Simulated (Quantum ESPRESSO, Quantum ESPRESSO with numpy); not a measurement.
# Band extrema and thermoelectric coefficients of SnCl2 (invented, CdI2 type), part 2 of 2

Aim: where do the bands of SnCl2 (invented, CdI2 type) have their extrema, how heavy are electrons and holes, and what Seebeck coefficient follows?

Quantum ESPRESSO 7.5; DFT PBEsol, scalar-relativistic, plane waves, PseudoDojo norm-conserving pseudopotentials.

So far. Step 6 (Bands along a path): The path shows an indirect gap of 2.06 eV (valence top at H, conduction bottom at A). The least direct gap is 2.54 eV. Step 7 (Curvature at the band edges): The refined gap is 2.057 eV, within a few meV of the value on the ground-state mesh.

**8. Transport from the interpolated bands (continued)**

Rigid bands, constant relaxation time; rows that the mesh does not resolve are left out; y agrees with x. Transport, by row, the first 40 of 48 rows:

```csv
T (K),"doping (cm^-3, + holes)",mu - E_VBM (eV),S x (uV/K),S z (uV/K),sigma/tau x (1/(Ω m s)),sigma/tau z (1/(Ω m s)),kappa_e/tau x (W/(m K s)),kappa_e/tau z (W/(m K s)),S² sigma/tau x (W/(m K² s)),S² sigma/tau z (W/(m K² s)),"R_H, B along z (cm³/C)",Lorenz number (1e-8 V²/K²),conductivity mass (m_e),minority/majority carriers,mean S with tau ~ 1/DOS (uV/K)
300,-1.00e21,2.474,-19.5,-6,5.20e19,2.08e18,3.70e14,1.56e13,1.98e10,75700000,-0.00611,2.37,0.797,2.10e-43,-11.7
300,-3.00e20,2.259,-59.1,-17.6,1.84e19,1.80e18,1.27e14,1.13e13,6.45e10,5.58e8,-0.0207,2.28,0.656,2.90e-39,-30.6
300,-1.00e20,2.16,-100.3,-74.3,6.52e18,9.92e17,4.42e13,5.56e12,6.56e10,5.47e9,-0.0623,2.23,0.602,3.90e-37,-55.3
300,-3.00e19,2.095,-171.2,-153.2,2.03e18,3.55e17,1.27e13,1.84e12,5.94e10,8.32e9,-0.208,2.06,0.575,1.70e-35,-120.4
300,-1.00e19,2.055,-253.9,-238.1,6.85e17,1.24e17,4.10e12,6.18e11,4.42e10,7.06e9,-0.624,1.97,0.565,2.30e-34,-199.7
300,-3.00e18,2.019,-353.1,-338,2.07e17,3.81e16,1.21e12,1.86e11,2.58e10,4.35e9,-2.08,1.93,0.561,3.10e-33,-297.4
300,-1.00e18,1.99,-446.4,-431.5,6.91e16,1.28e16,4.03e11,6.18e10,1.38e10,2.38e9,-6.24,1.92,0.56,2.90e-32,-390.2
300,-1.00e17,1.929,-644.2,-629.4,6.91e15,1.28e15,4.02e10,6.18e9,2.87e9,5.07e8,-62.4,1.91,0.56,3.00e-30,-587.8
300,1.00e17,0.1717,790.3,778.2,2.42e15,1.30e15,1.42e10,6.47e9,1.51e9,7.90e8,56.7,1.89,1.38,3.00e-30,725.8
300,1.00e18,0.1121,592,579.9,2.42e16,1.30e16,1.42e11,6.47e10,8.48e9,4.38e9,5.67,1.89,1.38,3.00e-32,527.5
300,3.00e18,0.0835,497.6,485.5,7.25e16,3.90e16,4.26e11,1.94e11,1.80e10,9.20e9,1.89,1.9,1.38,3.30e-33,433.1
300,1.00e19,0.0516,394.8,382.5,2.41e17,1.30e17,1.42e12,6.47e11,3.76e10,1.90e10,0.565,1.9,1.38,2.80e-34,330.5
300,3.00e19,0.0211,302.9,290.2,7.18e17,3.84e17,4.29e12,1.94e12,6.59e10,3.23e10,0.187,1.93,1.39,2.90e-35,239
300,1.00e20,-0.0172,208.1,194,2.34e18,1.23e18,1.45e13,6.43e12,1.01e11,4.62e10,0.055,2,1.43,2.00e-36,145
300,3.00e20,-0.0632,135.6,117.7,6.62e18,3.29e18,4.43e13,1.85e13,1.22e11,4.56e10,0.0172,2.16,1.53,1.10e-37,71.8
300,1.00e21,-0.1362,87.1,57.6,1.88e19,7.80e18,1.41e14,4.98e13,1.42e11,2.59e10,0.00411,2.44,1.86,2.00e-39,10.2
600,-1.00e21,2.47,-39.6,-18,5.08e19,2.12e18,6.69e14,3.47e13,7.98e10,6.91e8,-0.00611,2.2,0.814,5.30e-22,-23.3
600,-3.00e20,2.246,-103.9,-47.8,1.80e19,1.57e18,2.17e14,1.60e13,1.94e11,3.58e9,-0.0207,2,0.677,1.30e-19,-66
600,-1.00e20,2.134,-172.9,-124.1,6.30e18,7.88e17,7.55e13,6.47e12,1.88e11,1.21e10,-0.0623,1.96,0.631,3.50e-18,-115.5
600,-3.00e19,2.049,-262.7,-219.8,1.94e18,2.75e17,2.28e13,2.09e12,1.34e11,1.33e10,-0.208,1.92,0.612,6.10e-17,-199.5
600,-1.00e19,1.984,-352.7,-311.8,6.50e17,9.58e16,7.58e12,7.13e11,8.09e10,9.32e9,-0.625,1.89,0.605,6.30e-16,-287.8
600,-3.00e18,1.92,-454.7,-414.6,1.96e17,2.92e16,2.27e12,2.15e11,4.05e10,5.02e9,-2.08,1.89,0.603,7.30e-15,-389.3
600,-1.00e18,1.862,-548.9,-508.9,6.53e16,9.78e15,7.57e11,7.19e10,1.97e10,2.53e9,-6.25,1.88,0.602,6.70e-14,-483.3
600,-1.00e17,1.743,-747.1,-707.2,6.53e15,9.80e14,7.57e10,7.20e9,3.64e9,4.90e8,-62.5,1.88,0.602,6.70e-12,-681.4
600,1.00e17,0.4128,916.7,884.4,1.91e15,8.58e14,2.31e10,8.33e9,1.60e9,6.71e8,49,1.94,1.81,6.80e-12,822.1
600,1.00e18,0.2937,718.3,686,1.91e16,8.57e15,2.31e11,8.32e10,9.83e9,4.03e9,4.9,1.94,1.81,6.70e-14,623.7
600,3.00e18,0.2368,623.7,591.4,5.72e16,2.57e16,6.92e11,2.50e11,2.22e10,8.99e9,1.63,1.94,1.81,7.50e-15,529.1
600,1.00e19,0.1742,520.4,488,1.90e17,8.54e16,2.30e12,8.31e11,5.15e10,2.03e10,0.488,1.95,1.82,6.70e-16,425.7
600,3.00e19,0.1165,426.9,394.4,5.68e17,2.54e17,6.88e12,2.48e12,1.03e11,3.95e10,0.162,1.95,1.83,7.30e-17,331.9
600,1.00e20,0.0512,327.1,294,1.86e18,8.20e17,2.26e13,8.17e12,1.99e11,7.08e10,0.0476,1.96,1.86,6.20e-18,231.2
600,3.00e20,-0.0135,242.6,208.5,5.35e18,2.26e18,6.52e13,2.36e13,3.15e11,9.82e10,0.0149,1.98,1.96,5.90e-19,144.3
600,1.00e21,-0.0967,165.8,131.7,1.58e19,5.91e18,1.87e14,6.90e13,4.35e11,1.02e11,0.00361,1.96,2.25,3.50e-20,62.6
900,-1.00e21,2.461,-59.8,-50.5,4.90e19,2.22e18,9.06e14,6.78e13,1.75e11,5.66e9,-0.00609,2.08,0.843,1.20e-14,-33
900,-3.00e20,2.225,-137.2,-79.8,1.73e19,1.35e18,2.81e14,2.04e13,3.25e11,8.62e9,-0.0208,1.8,0.707,8.60e-13,-96
900,-1.00e20,2.093,-218.4,-161.2,6.03e18,6.22e17,9.62e13,7.16e12,2.88e11,1.62e10,-0.0625,1.75,0.667,1.40e-11,-162.8
900,-3.00e19,1.982,-315.5,-260.5,1.84e18,2.11e17,2.92e13,2.21e12,1.83e11,1.43e10,-0.208,1.73,0.651,2.00e-10,-254.4
900,-1.00e19,1.892,-408.1,-353.9,6.18e17,7.30e16,9.77e12,7.43e11,1.03e11,9.14e9,-0.626,1.72,0.646,1.90e-9,-345.4
900,-3.00e18,1.796,-511,-457.2,1.86e17,2.22e16,2.93e12,2.23e11,4.85e10,4.63e9,-2.09,1.72,0.645,2.10e-8,-447.8
900,-1.00e18,1.711,-605.5,-551.7,6.19e16,7.42e15,9.78e11,7.46e10,2.27e10,2.26e9,-6.26,1.72,0.644,1.90e-7,-542.1
900,-1.00e17,1.532,-803.8,-750,6.19e15,7.43e14,9.80e10,7.53e9,4.00e9,4.18e8,-62.6,1.72,0.644,1.90e-5,-740.3
```

Mean of the diagonal. Table of Seebeck coefficient by p-type doping:

```csv
p-type doping (cm^-3),300 K (μV/K),600 K (μV/K),900 K (μV/K)
1.0e17,786,906,977
1.0e18,588,708,779
3.0e18,494,613,684
1.0e19,391,510,581
3.0e19,299,416,487
1.0e20,203,316,384
3.0e20,130,231,294
1.0e21,77.2,154,202
```

The density of states has structure finer than the step of the table below, so its rows give means over 0.2 eV, whole bins alone (the curve runs from -1.5 to 3.54 eV). Peaks (eV: height): -0.26: 7.53, 3.20: 2.76.

Density of states against energy, zero at the valence-band maximum; means over each step:

energy (eV), density of states (states/eV/cell) and a bar:
```
     -1.4       0.00 
     -1.2       0.02 
     -1.0       0.08 
     -0.8       0.18 #
     -0.6       1.17 #######
     -0.4       4.93 ##############################
     -0.2       3.40 #####################
      0.0       0.22 #
      0.2       0.00 
      0.4       0.00 
      0.6       0.00 
      0.8       0.00 
      1.0       0.00 
      1.2       0.00 
      1.4       0.00 
      1.6       0.00 
      1.8       0.00 
      2.0       0.01 
      2.2       0.18 #
      2.4       0.32 ##
      2.6       0.40 ##
      2.8       0.71 ####
      3.0       1.68 ##########
      3.2       2.44 ###############
      3.4       1.58 ##########
```

Settings: bands on 18×18×10 points, 1868 star functions (5 a point), sums on 96×96×55; no shift of the gap.

The thermal density-of-states mass of electrons, 0.68 mₑ, agrees with 0.65 mₑ from the curvature and the valley count.

**9. What came out**

| Quantity | Value |
| --- | --- |
| gap | 2.057 eV, indirect |
| valence-band maximum | H |
| conduction-band minimum | A |
| electron masses (mₑ) | 0.387, 0.387, 1.8 |
| hole masses (mₑ) | 1.01, 1.01, 1.69 |
| hole valleys | 2 |
| Seebeck coefficient at 300 K, n-type 1e19 cm⁻³ (x, y, z) | -254, -254, -238 µV/K |
| Seebeck coefficient at 300 K, p-type 1e19 cm⁻³ (x, y, z) | 395, 395, 382 µV/K |

In words: SnCl2 (invented, CdI2 type) has an indirect gap of 2.06 eV at this level, from H to A, with conductivity masses of 0.52 mₑ (from the curvature) for electrons and 1.2 mₑ for holes. The conduction valley is strongly anisotropic: its heaviest mass is 4.7 times its lightest. At 1e20 cm⁻³ and 300 K the power factor over τ is larger for holes, by a factor of 1.8; equal relaxation times are assumed, which favours heavy bands. Between 1e17 and 1e18 cm⁻³ the Seebeck coefficient of holes falls by 198 µV/K, the (k/e) ln 10 = 198 µV/K a decade of a non-degenerate gas. The Lorenz number goes from 1.89 there (1.86 for one parabolic band at constant τ) to 2.44 at 1e21 cm⁻³, near the degenerate limit of 2.44, in 1e-8 V²/K². Semilocal functionals usually give gaps that are too small, and light masses that are too light along with them. Spin–orbit coupling is left out, which can shift and split bands of the heavier elements. The structure was built on a prototype and is not known to exist; its stability against other structures was not tested. If the crystal is layered, the relaxed spacing and all that follows from it lack the dispersion forces that bind the layers.

Wall times in the study that this comes from, which may hold more runs than are used here (Quantum ESPRESSO's pw.x, PBEsol, SnCl2, 3 atoms, cutoff 72 Ry), all on 4 MPI ranks of Arm Neoverse V1, shared host:

| run | k-mesh | dense mesh | runs | wall time |
| --- | --- | --- | --- | --- |
| SCF | 6×6×4 | – | 1 | 9.9 s |
| cell relaxation | 9×9×4 | – | 1 | 7.1 min |
| SCF | 9×9×4 | – | 1 | 27 s |
| states at fixed density | 18×18×10 | 18×18×10 | 1 | 2.6 min |
| bands at fixed density | – | – | 2 | 39 to 48 s each |

Each time is that of one step. Some steps read the files of earlier runs, which need not all be listed here.

[Launcher and loader lines and one remark on files are left out of these logs.]

[Logs are printed without paths, hosts, clocks, repeated set-up lines and the standing remarks that a program may print on its own settings, such as how far it seeks lower states.]

[Hosts, paths, dates, database ids (printed as entryN), source tags and the programs' standing remarks are cut or masked in the printed files.]
